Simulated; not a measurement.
## What other settings do to the phonons of ZnIn2 (built on the sites of a database entry of MgB2)

Which inputs matter for the phonons of ZnIn2 (built on the sites of a database entry of MgB2), and which break the run?

Program: an electronic-structure code. Level of theory: DFT PBEsol, scalar-relativistic, plane waves, norm-conserving pseudopotentials. Results are calculated unless marked as measured.

This is a report of a sequence of runs, with most program output left out.

The structure was built from a prototype and need not be the compound's stable phase.

## 1. Set-up

It takes space group P6/mmm (No. 191, hexagonal). The conventional cell has a = 5.149 Å, b = 5.149 Å, c = 2.990 Å, α = 90.00°, β = 90.00°, γ = 120.00°. Zn has 2 Zn at 2.99 Å and 12 In at 3.33 Å nearest. In has 5 In at 2.97 to 2.99 Å and 6 Zn at 3.33 Å nearest. Farther neighbours are not listed.

## 2. Linear response at the zone centre

The cell comes from relaxations at this level that are not shown. The zone centre comes first: it holds the modes that light can see, as far as symmetry allows. No field response is asked, since the mesh shows no gap.

The input, input.yaml:

```yaml
crystal:
  lattice:
    - [5.149492037, 4.0657e-06, 0.0]
    - [-2.5747495395, 4.4595888878, 0.0]
    - [0.0, 0.0, 2.9900494017]
  atoms:
    - { symbol: Zn, position: [0.0, 0.0, 0.0] }
    - { symbol: In, position: [0.3333333333, 0.6666666667, 0.5] }
    - { symbol: In, position: [0.6666666667, 0.3333333333, 0.5] }
kpoints:
  mp_grid: { grid: [12, 12, 16] }
hamiltonian:
  xc: pbesol
  pseudopotentials: { kind: nc }
scf:
  occupations: { method: methfessel_paxton, width: 0.2 }
output:
  eigenvalues: true
phonons:
  method: dfpt
```

The run is started by

```
dft run input.yaml --threads 8 --pin off --max-ram 14336MiB --backend cpu --events-out ev --progress --plain --runs-dir out
```

Wall time 3.9 min (8 threads of Arm Neoverse V2, shared host); peak memory 9.5 GiB; 30 min of CPU time.

This step gave:

```yaml
volume_per_atom: 22.89 Å³
gap_on_the_k_mesh: 0 eV
sum_rule_residual_before_enforcement: 1.93e-4 eV/Å²
point_group: 6/mmm
highest_optical_mode_at_the_zone_centre_no_lo_to_term: 122.5 cm⁻¹
lowest_optical_zone_centre_mode: -35.38 cm⁻¹
```

Patterns of degenerate modes are one choice out of their space. Modes at Γ, with each element's share of the kinetic energy (negative means imaginary):

| mode | frequency (cm⁻¹) | symmetry | Zn % | In % |
| --- | --- | --- | --- | --- |
| 1 | -35.4 | B1g | 0 | 100 |
| 2 | -25.4 | A2u | 78 | 22 |
| 3 | 0.0 | acoustic | 22 | 78 |
| 4 | 0.0 | acoustic | 22 | 78 |
| 5 | 0.0 | acoustic | 22 | 78 |
| 6 | 60.0 | E1u | 78 | 22 |
| 7 | 60.0 | E1u | 78 | 22 |
| 8 | 122.5 | E2g | 0 | 100 |
| 9 | 122.5 | E2g | 0 | 100 |

Displacements in mode 1 (-35.4 cm⁻¹), the largest set to 1:
```
Zn1  0.00  0.00  0.00
In2  0.00  0.00  1.00
In3  0.00  0.00 -1.00
```

Displacements in mode 8 (122.5 cm⁻¹), the largest set to 1:
```
Zn1  0.00  0.00  0.00
In2  1.00  0.00  0.00
In3 -1.00  0.00  0.00
```

Before it was imposed, the acoustic sum rule was missed by 1.9e-4 eV/Å². Small misses are needed for a sound result but don't prove that mesh and cutoff are converged. The lowest optical mode is imaginary, 35.4i cm⁻¹, so the energy falls along it.

## 3. Response at finite wavevector

The mesh has a single point along some directions, so zone-edge points there are not solved. Linear response on a 1×1×2 q mesh gives force constants as far as a supercell of that size would.

Edit input.yaml of step 2 so:

```diff
@@ -20 +20,9 @@
   method: dfpt
+  qmesh: [1, 1, 2]
+  temperatures: { t_max: 1000, t_step: 50 }
+  qpath:
+    path:
+      - [[0.0, 0.0, 0.0], [0.5, 0.0, 0.0], [0.33333333, 0.33333333, 0.0], [0.0, 0.0, 0.0], [0.0, 0.0, 0.5], [0.5, 0.0, 0.5], [0.33333333, 0.33333333, 0.5], [0.0, 0.0, 0.5]]
+      - [[0.5, 0.0, 0.5], [0.5, 0.0, 0.0]]
+      - [[0.33333333, 0.33333333, 0.5], [0.33333333, 0.33333333, 0.0]]
+    npoints: 10
```

Elapsed: 5.1 min, on 8 threads; peak memory 9.1 GiB; 39 min of CPU time.

Numbers from this step:

```yaml
sum_rule_residual_before_enforcement: 2.63e-4 eV/Å²
lowest_optical_zone_centre_mode: -35.37 cm⁻¹
lowest_mode_on_the_q_mesh_acoustic_modes_at_gamma_apart: -35.37 cm⁻¹
highest_frequency_at_a_solved_wavevector_no_lo_to_term_at_gamma: 147.3 cm⁻¹
```

Frequencies (cm⁻¹) solved at each irreducible wavevector; negative means imaginary. Frequencies by wavevector, by row:

| q in reciprocal lattice units | star | mode 1 | mode 2 | mode 3 | mode 4 | mode 5 | mode 6 | mode 7 | mode 8 | mode 9 |
| --- | --- | --- | --- | --- | --- | --- | --- | --- | --- | --- |
| 0 0 0 | 1 | -35.4 | -25.4 | 0 | 0 | 0 | 60 | 60 | 122.5 | 122.5 |
| 0 0 -0.5 | 1 | -30 | -30 | 41.5 | 41.5 | 57.4 | 106.9 | 106.9 | 127 | 147.3 |

Symmetry leaves 2 wavevectors to solve. The lowest mode among them, the acoustic zeros apart, lies at Γ and is imaginary, 35.4i cm⁻¹, so the energy falls along it.

## 4. Test: SCF threshold 1e-05 eV

The change under test: SCF threshold 1e-05 eV. Left out, the threshold of a response run is 1e-10 eV or tighter, since second derivatives need a tighter ground state than energies do; the typed value is looser. Against the base run the input also has a cap on SCF iterations.

Edit input.yaml of step 3 so:

```diff
@@ -16,2 +16,4 @@
   occupations: { method: methfessel_paxton, width: 0.2 }
+  max_iter: 100
+  convergence: { dr2_threshold: 1.0e-05 }
 output:
```

It took 2.8 min on 8 threads; peak memory 6.5 GiB.

The run was cut off at the time limit after its SCF cycle had converged; no result of it is taken.

The program's message: “Warning: phonons: the dyna”

The fault put into the input: an SCF threshold too loose for phonons.

## 5. Outcome

```json
{"highest optical mode at the zone centre (no LO-TO term), base": "123 cm⁻¹", "lowest optical zone-centre mode, base": "-35.4 cm⁻¹"}
```

**Reading.** With SCF threshold 1e-05 eV the run was stopped at its time limit after 168 s, which says nothing on the setting. The base run itself has imaginary modes: it ran to its end, but the structure is not a minimum. The q mesh is too sparse to interpolate, so only the solved wavevectors are given. With no gap, or one that is small against the smearing, the frequencies hang on the k mesh and the smearing, most of all near Kohn anomalies. A phonon run warned that its eigensolver left some bands unconverged in a pass. The starting cell was built on a prototype and not taken from a measurement, so the phase need not exist. These are harmonic frequencies at zero temperature: anharmonic shifts, linewidths and thermal expansion are left out.

[Logs are printed without paths, hosts, clocks, repeated set-up lines and the standing remarks that a program may print on its own settings, such as how far it seeks lower states.]

[Hosts, paths, dates, database ids (printed as entryN), source tags and the programs' standing remarks are cut or masked in the printed files.]
